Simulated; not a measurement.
# Scatterers in a linear Ti-S chain

Which defect blocks the current most, and in which spin?

Method: DFT PBE, plane waves, PAW; relaxation of a chain's period, in the first sound run; inputs show where later runs differ.

Report form: the programs' logs are mostly left out.

In doubt: warnings of the run leave room for a lower electronic state (steps 4, 5, 6), so energies may not be the lowest and differences between runs may mislead.

### Step 1. The starting structure

The cell holds 2 atoms: 1 Ti and 1 S. Its edges and angles: a = 7.500 Å, b = 7.500 Å, c = 5.141 Å, α = 90.0°, β = 90.0°, γ = 90.0°. Vacuum lies along a and b. The structure's axis is c.

### Step 2. Relaxing the period

Band widths follow the bond lengths, so the chain is relaxed first. The atoms and the third cell vector are free; the box across stays fixed as vacuum. Moments are seeded so that a magnetic state can form if it lies lower. A Fermi-Dirac smearing is set since the result may be a metal. The pressure printed is a third of the stress's trace over the whole box, vacuum included; only the stress along the axis is relaxed.

input.yaml

```yaml
crystal:
  lattice:
    - [7.5, 0.0, 0.0]
    - [0.0, 7.5, 0.0]
    - [0.0, 0.0, 5.141]
  atoms:
    - { symbol: Ti, position: [0.5, 0.5, 0.0], spin: 2.0 }
    - { symbol: S, position: [0.5, 0.5, 0.5] }
magnetization:
  spin_polarized: true
kpoints:
  mp_grid: { grid: [1, 1, 16] }
scf:
  occupations: { method: fermi_dirac, width: 0.05 }
hamiltonian:
  xc: pbe
relax:
  cell: { fix: [a, b, alpha, beta, gamma] }
  max_steps: 60
```

Command:

```sh
> dft run input.yaml --threads 4 --pin off --max-ram 8192MiB --backend cpu --events-out ev --progress --plain --runs-dir out
```

Run time: 7.9 s. Hardware: 4 threads of Arm Neoverse V2, shared host; peak memory 0.55 GiB; 29 s of CPU time.

Step by step:

```tsv
step	energy less that of the first step (eV)	largest force component (eV/Å)	pressure (GPa)	volume (Å³)
1	0.0000	0.0000	-2.02	289.18
2	-0.4589	0.0000	-1.43	275.08
3	-0.6982	0.0000	-0.34	260.99
4	-0.7055	0.0000	0.08	257.06
5	-0.7067	0.0000	-0.04	258.10
6*	-0.7061	0.0000	-0.04	258.10
```

Relaxation steps marked * repeat the geometry before them on a plane-wave basis chosen anew for their cell, so energy and pressure can jump there.

Forces are held to the 16 operations that the run works with; a distortion that breaks them can't arise in this run.

```tsv
cell as run	before	after	change
c (Å)	5.141	4.588	-10.7 %
```

The relaxed structure:

```cif
data_structure
_symmetry_space_group_name_H-M 'P 1'
_symmetry_Int_Tables_number 1
_cell_length_a 7.5000
_cell_length_b 7.5000
_cell_length_c 4.5884
_cell_angle_alpha 90.000
_cell_angle_beta 90.000
_cell_angle_gamma 90.000
_cell_volume 258.10
loop_
_atom_site_label
_atom_site_type_symbol
_atom_site_fract_x
_atom_site_fract_y
_atom_site_fract_z
_atom_site_occupancy
Ti1 Ti 0.50000 0.50000 0.00000 1
S2 S 0.50000 0.50000 0.50000 1
```

Numbers from this step:

| Quantity | Value |
| --- | --- |
| energy at zero smearing | -3400.8995 eV |
| total moment | 2.000 μB |
| absolute moment | 2.204 μB |
| cell length along the wire | 4.588 Å |

Site moment by atom:

```tsv
atom	site moment (μB)
Ti1	1.22
S2	-0.08
```

The cell's length comes to 4.588 Å with an absolute moment of 2.20 μB a cell.

### Step 3. Bands of the perfect wire

This step: DFT PBE, plane waves, PAW; channels and complex bands of a perfect chain.

At the relaxed period the Bloch states of the perfect chain are found at each energy: those that move forward count the open channels, and those that decay describe how a disturbance dies away inside the wire itself. An energy step of 0.035 eV is under the 0.039 eV that the program asks for its thermal average at 300 K.

input.yaml, the sections that differ from step 2:

```yaml
crystal:
  lattice:
    - [7.5, 0.0, 0.0]
    - [0.0, 7.5, 0.0]
    - [0.0, 0.0, 4.5883978946]
  atoms:
    - { symbol: Ti, position: [0.5, 0.5, 0.0], spin: 1.22 }
    - { symbol: S, position: [0.5, 0.5, 0.5], spin: -0.08 }
kpoints:
  mp_grid: { grid: [1, 1, 18] }
output:
  transmission:
    e_range: [-2, 2]
    de: 0.035
    kmesh: [1, 1]
    reduced_basis: true
    leads: [[0, 0]]
# magnetization, scf, hamiltonian: as in step 2
# relax: removed
```

It took 66 s on 4 threads; peak memory 0.58 GiB.

Numbers from this step:

```
energy at zero smearing                                         : -3400.8997 eV
channels at the energy nearest the Fermi level, spin up         : 0
channels at the energy nearest the Fermi level, spin down       : 0
conductance of the lead as this run defines it                  : 0.02429 G₀
slowest decay in the lead at the energy nearest the Fermi level : 0.1076 Å⁻¹
```

Table of open channels of the lead by energy, zero at the Fermi level:

```tsv
energy (eV)	spin up	spin down
-2.00	0	0
-1.90	0	0
-1.79	0	0
-1.69	0	0
-1.58	0	0
-1.48	0	0
-1.37	0	0
-1.23	0	0
-1.12	0	0
-1.02	0	0
-0.92	0	0
-0.81	0	0
-0.70	0	0
-0.60	0	0
-0.49	0	0
-0.39	2	0
-0.28	1	0
-0.18	1	0
-0.07	0	0
-0.01	0	0
0.07	0	0
0.17	2	0
0.28	2	0
0.38	2	0
0.48	3	0
0.59	2	0
0.69	2	0
0.80	2	0
0.91	2	2
1.01	2	2
1.11	2	3
1.22	2	3
1.36	2	3
1.47	2	3
1.57	2	2
1.68	2	2
1.78	2	2
1.89	2	2
1.99	2	3
```

Spin up; the slowest values at each energy, most degenerate partners merged, listed up to 1.5 1/Å. The Im kz of the slowest decaying states by energy, zero at the Fermi level:

```tsv
energy (eV)	decay 1 (Å⁻¹)	decay 2 (Å⁻¹)	decay 3 (Å⁻¹)	decay 4 (Å⁻¹)
-2.0000	0.137	0.151	0.880	1.12
-1.7550	0.175	0.224	0.831	1.07
-1.5100	0.191	0.26	0.776	1.02
-1.2650	0.201	0.274	0.715	0.954
-0.9850	0.204	0.272	0.630	0.858
-0.7400	0.191	0.257	0.537	0.733
-0.4950	0.102	0.230	0.417	0.456
-0.2500	0.186	0.318	0.517	0.889
-0.0050	0.108	0.250	0.283	0.729
0.2400	0.269	0.407	0.632	0.829
0.4850	0.259	0.483	0.893	1.07
0.7650	0.247	0.536	0.606	0.946
1.0100	0.235	0.566	0.738	0.982
1.2550	0.221	0.588	0.811	0.957
1.5000	0.204	0.603	0.860	0.916
1.7450	0.183	0.613	0.872	0.897
```

Spin down; the slowest values at each energy, most degenerate partners merged, listed up to 1.5 1/Å. The Im kz of the slowest decaying states by energy, zero at the Fermi level:

```tsv
energy (eV)	decay 1 (Å⁻¹)	decay 2 (Å⁻¹)	decay 3 (Å⁻¹)	decay 4 (Å⁻¹)
-2.000	0.162	0.173	1.01	1.27
-1.790	0.189	0.259	0.982	1.25
-1.615	0.207	0.298	0.957	1.23
-1.405	0.224	0.325	0.924	1.20
-1.195	0.237	0.340	0.891	1.18
-0.985	0.248	0.346	0.855	1.15
-0.810	0.255	0.345	0.824	1.13
-0.600	0.262	0.339	0.784	1.10
-0.390	0.267	0.327	0.742	1.07
-0.215	0.269	0.312	0.704	1.04
-0.005	0.270	0.289	0.654	0.998
0.205	0.258	0.269	0.598	0.947
0.415	0.216	0.265	0.534	0.889
0.590	0.168	0.257	0.473	0.831
0.800	0.0612	0.230	0.389	0.744
1.010	0.0739	0.319	0.615	0.795
1.185	0.294	0.406	0.743	1.04
1.395	0.278	0.318	0.667	1.02
1.605	0.173	0.266	0.564	0.582
1.815	0.254	0.283	0.384	0.688
```

By hand: the program gives 3.3464 × 10^12 S/m² over the cell's cross-section of 56.25 Å² = 5.625 × 10^-19 m², so one cell conducts 1.882 × 10^-6 S. Divided by G0 = 2e²/h = 7.748 × 10^-5 S this is 0.0243 G0, a resistance of 531 kΩ.

At the computed energy nearest the Fermi level there are 0 spin-up and 0 spin-down channels, and the thermal average gives 0.0243 G₀.

### Step 4. Relaxing the junction, 13 atoms, defect H placed at the side, top site

This step: DFT PBE, plane waves, PAW; relaxation of a junction in a chain, ends held.

System of this step: linear Ti-S chain, H placed at the side, top site. The cell holds 13 atoms: 6 Ti, 6 S and 1 H. Its edges and angles: a = 7.500 Å, b = 7.500 Å, c = 27.530 Å, α = 90.0°, β = 90.0°, γ = 90.0°. Regions: held atoms, 12 atoms (6 Ti and 6 S); free atoms, 1 atom (1 H). Vacuum lies along a and b. The structure's axis is c.

1 atom at the defect is free to relax, while 12 stay where the perfect chain has them, so that the ends still repeat as a lead.

input.yaml

```yaml
crystal:
  lattice:
    - [7.5, 0.0, 0.0]
    - [0.0, 7.5, 0.0]
    - [0.0, 0.0, 27.5303873674]
  atoms:
    - { symbol: Ti, position: [0.5, 0.5, 0.0], spin: 1.22 }
    - { symbol: S, position: [0.5, 0.5, 0.083333333], spin: -0.08 }
    - { symbol: Ti, position: [0.5, 0.5, 0.166666667], spin: 1.22 }
    - { symbol: S, position: [0.5, 0.5, 0.25], spin: -0.08 }
    - { symbol: Ti, position: [0.5, 0.5, 0.333333333], spin: 1.22 }
    - { symbol: S, position: [0.5, 0.5, 0.416666667], spin: -0.08 }
    - { symbol: Ti, position: [0.5, 0.5, 0.5], spin: 1.22 }
    - { symbol: S, position: [0.5, 0.5, 0.583333333], spin: -0.08 }
    - { symbol: Ti, position: [0.5, 0.5, 0.666666667], spin: 1.22 }
    - { symbol: S, position: [0.5, 0.5, 0.75], spin: -0.08 }
    - { symbol: Ti, position: [0.5, 0.5, 0.833333333], spin: 1.22 }
    - { symbol: S, position: [0.5, 0.5, 0.916666667], spin: -0.08 }
    - { symbol: H, position: [0.5, 0.747026667, 0.5] }
magnetization:
  spin_polarized: true
kpoints:
  mp_grid: { grid: [1, 1, 3] }
scf:
  occupations: { method: fermi_dirac, width: 0.05 }
hamiltonian:
  xc: pbe
relax:
  constraints: [{ sites: [0, 1, 2, 3, 4, 5, 6, 7, 8, 9, 10, 11] }]
  f_tol: 0.03
  max_steps: 40
```

Wall time 61 s (4 threads); peak memory 2.5 GiB.

The steps of the relaxation:

```tsv
step	energy less that of the first step (eV)	largest force component (eV/Å)
1	0.0000	1.0868
2	-0.0759	0.5226
3	-0.0880	0.0425
4	-0.0881	0.0016
```

The run keeps the 4 symmetry operations that it works with, so distortions that break them were not tested.

The atoms that moved most (Å):

```tsv
atom	dx	dy	dz	length
H13	0.000	-0.147	0.000	0.147
```

The relaxed structure:

```xyz
13
Lattice="7.5000 0.0000 0.0000 0.0000 7.5000 0.0000 0.0000 0.0000 27.5304" Properties=species:S:1:pos:R:3
Ti    3.7500    3.7500    0.0000
S     3.7500    3.7500    2.2942
Ti    3.7500    3.7500    4.5884
S     3.7500    3.7500    6.8826
Ti    3.7500    3.7500    9.1768
S     3.7500    3.7500   11.4710
Ti    3.7500    3.7500   13.7652
S     3.7500    3.7500   16.0594
Ti    3.7500    3.7500   18.3536
S     3.7500    3.7500   20.6478
Ti    3.7500    3.7500   22.9420
S     3.7500    3.7500   25.2362
H     3.7500    5.4559   13.7652
```

This step gave:

| Item | Value |
| --- | --- |
| energy at zero smearing | -20421.4130 eV |
| total moment | 11.00 μB |
| absolute moment | 12.23 μB |

Site moment by atom:

```tsv
atom	site moment (μB)
Ti1	1.22
S2	-0.08
Ti3	1.22
S4	-0.08
Ti5	1.22
S6	-0.06
Ti7	0.51
S8	-0.06
Ti9	1.22
S10	-0.08
Ti11	1.22
S12	-0.08
H13	-0.02
```

The largest force component on a free atom ends at 0.002 eV/Å, under the limit of 0.03. H ends nearest to Ti at 1.71 Å.

### Step 5. Transmission, 13 atoms, defect H placed at the side, top site

This step: DFT PBE, plane waves, PAW; transmission of a junction in a chain.

The cell is now read as a scatterer between two semi-infinite leads, named by two sites one period apart. The scattering states in its self-consistent potential are matched to the leads' states at each energy. One point across is taken, as for a wire in vacuum.

input.yaml: that of step 4 with these lines changed.

```diff
@@ -18,3 +18,3 @@
     - { symbol: S, position: [0.5, 0.5, 0.916666667], spin: -0.08 }
-    - { symbol: H, position: [0.5, 0.747026667, 0.5] }
+    - { symbol: H, position: [0.5, 0.7274585664, 0.5] }
 magnetization:
@@ -22,3 +22,3 @@
 kpoints:
-  mp_grid: { grid: [1, 1, 3] }
+  mp_grid: { grid: [1, 1, 5] }
 scf:
@@ -27,5 +27,13 @@
   xc: pbe
-relax:
-  constraints: [{ sites: [0, 1, 2, 3, 4, 5, 6, 7, 8, 9, 10, 11] }]
-  f_tol: 0.03
-  max_steps: 40
+output:
+  transmission:
+    e_range: [-2, 2]
+    de: 0.035
+    kmesh: [1, 1]
+    reduced_basis: true
+    leads: [[10, 0]]
+  dos: { projected: true, e_range: [-4, 3] }
+  write_potential: true
+  write_density: true
+  volumetric_format: npy
+  elf: true
```

Run time: 6.1 min. Hardware: 4 threads; peak memory 3.2 GiB; 23 min of CPU time.

Numbers from this step:

```
energy at zero smearing                                         : -20421.4137 eV
transmission at the energy nearest the Fermi level, spin up     : 0
transmission at the energy nearest the Fermi level, spin down   : 0
step of the lead's Hamiltonian                                  : 9.6 meV
slowest decay in the lead at the energy nearest the Fermi level : 0.1119 Å⁻¹
conductance of the junction                                     : 0.009937 G₀
```

The transmission by energy, zero at the Fermi level:

```tsv
energy (eV)	spin up	spin down
-2.000	0	0
-1.790	0	0
-1.615	0	0
-1.405	0	0
-1.195	0	0
-0.985	0	0
-0.810	0	0
-0.600	0	0
-0.390	0.973	0
-0.215	0.266	0
-0.005	0	0
0.205	1.91	0
0.415	1.97	0
0.520	2.14	0
0.590	1.98	0
0.800	1.99	0
1.010	2.00	1.40
1.185	2.00	1.94
1.395	2.00	2.35
1.465	2.00	2.44
1.605	1.99	1.86
1.815	1.99	1.91
```

The open channels of the lead by energy, zero at the Fermi level:

(Unchanged from step 3.)

Projected DOS an atom over height of the atomic layer and energy from the Fermi level. Layers: Ti S Ti S Ti S Ti S Ti S Ti S (hydrogen named only where alone); broadened by a Gaussian of 0.15 eV, since few k-points sample the long cell.

Ten even steps from '0' (0.00 states/eV) to '9' (5.08 states/eV), each cell a mean:
```
909090209090
808070207080
404040404040
505060406050
505050305050
303030103030
404050105040
707070107070
202020002020
000000000000
000000000000
000000000000
000000000000
010103130101
060605150606
191917171919
292828282829
030304340303
010101110101
000100000100
000000000000
000000000000
```
Columns: height of the atomic layer (Å) from 0 to 25.2; rows upwards: energy from the Fermi level (eV) from -3.98 to 1.47.

Spin density in the cb plane at fractional x = 0.500, with atoms of Ti and S and H within 0.2 Å of it.

Ten even steps from '0' (0.0 e/Å³) to '9' (1.1 e/Å³), each cell a mean:
```
00000000000000000000000000000000000000000000
00000000000000000000000000000000000000000000
00000000000000000000000000000000000000000000
00000000000000000000000000000000000000000000
00000000000000000000000000000000000000000000
00000000000000000000000000000000000000000000
00000000011100000000000000000000001100000000
00000000133100000000001000000000013310000000
00000000267200000000123210000000026720000000
00000001599510000000146410000000159951000000
00000001378310000000134310000000137831000000
00000000155100000000012100000000015510000000
00000000122100000000000000000000012210000000
00000000011000000000000000000000001100000000
00000000000000000000000000000000000000000000
00000000000000000000000000000000000000000000
00000000000000000000000000000000000000000000
00000000000000000000000000000000000000000000
00000000000000000000000000000000000000000000
00000000000000000000000000000000000000000000
```
Columns run along c (16.0 Å, from fractional 0.21 to 0.79 of the cell), rows up along b (7.5 Å). Atoms in or near the plane, at fractional coordinates: S at (0.25, 0.50), Ti at (0.33, 0.50), S at (0.42, 0.50), Ti at (0.50, 0.50), S at (0.58, 0.50), Ti at (0.67, 0.50), S at (0.75, 0.50), H at (0.50, 0.73).

Valence density in the cb plane at fractional x = 0.500, with atoms of Ti and S and H within 0.2 Å of it. It is the smooth field of the valence electrons, not physical close to the nuclei.

Ten steps, logarithmic in the rise over the least value, from '0' (0.00 × 1e0 e/Å³) to '9' (9.73 × 1e0 e/Å³), each cell a mean:
```
00000000000000000000000000000000000000000000
00000000000000000000000000000000000000000000
00000000000000000000000000000000000000000000
00000000000000000000122210000000000000000000
00000000000000000000135320000000000000000000
00111000000000011101245421011100000000001110
11222211122111222211244421122221112211122221
23444322355322344432245532344432235532234443
34555543688633555543478853455553368863355554
45534544899854543554699964553454489984454355
34545544799744554553589863454554479974455455
23455432477523455443367632345543247752345544
12333221233212233321123211233322123321223332
01111110111101111110000000111111011110111111
00000000000000000000000000000000000000000000
00000000000000000000000000000000000000000000
00000000000000000000000000000000000000000000
00000000000000000000000000000000000000000000
00000000000000000000000000000000000000000000
00000000000000000000000000000000000000000000
```
Columns run along c (16.0 Å, from fractional 0.21 to 0.79 of the cell), rows up along b (7.5 Å). Atoms in or near the plane, at fractional coordinates: S at (0.25, 0.50), Ti at (0.33, 0.50), S at (0.42, 0.50), Ti at (0.50, 0.50), S at (0.58, 0.50), Ti at (0.67, 0.50), S at (0.75, 0.50), H at (0.50, 0.73).

Electrostatic potential energy in the cb plane at fractional x = 0.500, with atoms of Ti and S and H within 0.2 Å of it. With pseudopotentials it is smooth inside the atoms' cores, unlike the true potential.

Ten even steps from '0' (-40 eV) to '9' (3 eV), each cell a mean:
```
99999999999999999999999999999999999999999999
99999999999999999999999999999999999999999999
99999999999999999999999999999999999999999999
99999999999999999999999999999999999999999999
99999999999999999999999999999999999995389999
99999999999999999999999999999999999983079999
78899999998888899999999887889999999987689999
45788656888544688865788754578875578864467886
01576101576200267400167410047620037730015751
00363020264000156112046300026502116510004630
00474010375100157201057300027510016620004740
23687423687322478632478632258852268742136874
67899878998766789888899876788988889876678998
88999999999888899999999988899999999988889999
99999999999999999999999999999999999999999999
99999999999999999999999999999999999999999999
99999999999999999999999999999999999999999999
99999999999999999999999999999999999999999999
99999999999999999999999999999999999999999999
99999999999999999999999999999999999999999999
```
Columns run along c (16.0 Å, from fractional 0.00 to 0.58 of the cell; values clipped at the 3rd and 97th percentile), rows up along b (7.5 Å). Atoms in or near the plane, at fractional coordinates: Ti at (0.00, 0.50), S at (0.08, 0.50), Ti at (0.17, 0.50), S at (0.25, 0.50), Ti at (0.33, 0.50), S at (0.42, 0.50), Ti at (0.50, 0.50), H at (0.50, 0.73).

By hand: the program gives 1.3687 × 10^12 S/m² over the cell's cross-section of 56.25 Å² = 5.625 × 10^-19 m², so one cell conducts 7.699 × 10^-7 S. Divided by G0 = 2e²/h = 7.748 × 10^-5 S this is 0.00994 G0, a resistance of 1299 kΩ.

The conductance is 0.00994 G₀, with 0 spin-up and 0 spin-down channels open in the lead; the transmission at the nearest energy alone would give 0 G₀, so T(E) varies within the thermal window. The lead's Hamiltonian steps by 9.6 meV, which the program lets pass, though it counts in the error estimate. The largest term of the program's error estimate is 70 %.

### Step 6. Relaxing the junction, 13 atoms, defect F placed at the side, top site

This step: DFT PBE, plane waves, PAW; relaxation of a junction in a chain, ends held.

System of this step: linear Ti-S chain, F placed at the side, top site. The cell holds 13 atoms: 6 Ti, 6 S and 1 F. Cell: a = 7.500 Å, b = 7.500 Å, c = 27.530 Å, α = 90.0°, β = 90.0°, γ = 90.0°. Regions: held atoms, 12 atoms (6 Ti and 6 S); free atoms, 1 atom (1 F). Vacuum lies along a and b. The structure's axis is c.

input.yaml: that of step 5 with these lines changed.

```diff
@@ -18,3 +18,3 @@
     - { symbol: S, position: [0.5, 0.5, 0.916666667], spin: -0.08 }
-    - { symbol: H, position: [0.5, 0.7274585664, 0.5] }
+    - { symbol: F, position: [0.5, 0.780653333, 0.5] }
 magnetization:
@@ -22,3 +22,3 @@
 kpoints:
-  mp_grid: { grid: [1, 1, 5] }
+  mp_grid: { grid: [1, 1, 3] }
 scf:
@@ -27,13 +27,5 @@
   xc: pbe
-output:
-  transmission:
-    e_range: [-2, 2]
-    de: 0.035
-    kmesh: [1, 1]
-    reduced_basis: true
-    leads: [[10, 0]]
-  dos: { projected: true, e_range: [-4, 3] }
-  write_potential: true
-  write_density: true
-  volumetric_format: npy
-  elf: true
+relax:
+  constraints: [{ sites: [0, 1, 2, 3, 4, 5, 6, 7, 8, 9, 10, 11] }]
+  f_tol: 0.03
+  max_steps: 40
```

It took 97 s on 4 threads; peak memory 2.6 GiB.

The steps of the relaxation:

```tsv
step	energy less that of the first step (eV)	largest force component (eV/Å)
1	0.0000	3.1731
2	-0.5472	2.1754
3	-0.6802	1.4915
4	-0.7190	0.1648
5	-0.7196	0.0020
6	-0.7196	0.0018
```

Forces are held to the 4 operations that the run works with; a distortion that breaks them can't arise in this run.

The atoms that moved most (Å):

```tsv
atom	dx	dy	dz	length
F13	0.000	-0.334	0.000	0.334
```

The relaxed structure:

```cif
data_structure
_symmetry_space_group_name_H-M 'P 1'
_symmetry_Int_Tables_number 1
_cell_length_a 7.5000
_cell_length_b 7.5000
_cell_length_c 27.5304
_cell_angle_alpha 90.000
_cell_angle_beta 90.000
_cell_angle_gamma 90.000
_cell_volume 1548.58
loop_
_atom_site_label
_atom_site_type_symbol
_atom_site_fract_x
_atom_site_fract_y
_atom_site_fract_z
_atom_site_occupancy
Ti1 Ti 0.50000 0.50000 0.00000 1
S2 S 0.50000 0.50000 0.08333 1
Ti3 Ti 0.50000 0.50000 0.16667 1
S4 S 0.50000 0.50000 0.25000 1
Ti5 Ti 0.50000 0.50000 0.33333 1
S6 S 0.50000 0.50000 0.41667 1
Ti7 Ti 0.50000 0.50000 0.50000 1
S8 S 0.50000 0.50000 0.58333 1
Ti9 Ti 0.50000 0.50000 0.66667 1
S10 S 0.50000 0.50000 0.75000 1
Ti11 Ti 0.50000 0.50000 0.83333 1
S12 S 0.50000 0.50000 0.91667 1
F13 F 0.50000 0.73607 0.50000 1
```

This step gave:

```yaml
energy_at_zero_smearing: -21215.5723 eV
```

The largest force component on a free atom ends at 0.002 eV/Å, under the limit of 0.03. F ends nearest to Ti at 1.77 Å.

[end of part 1 of 2]

[Logs are printed without paths, hosts, clocks, repeated set-up lines and the standing remarks that a program may print on its own settings, such as how far it seeks lower states.]

[Hosts, paths, dates, database ids (printed as entryN), source tags and the programs' standing remarks are cut or masked in the printed files.]
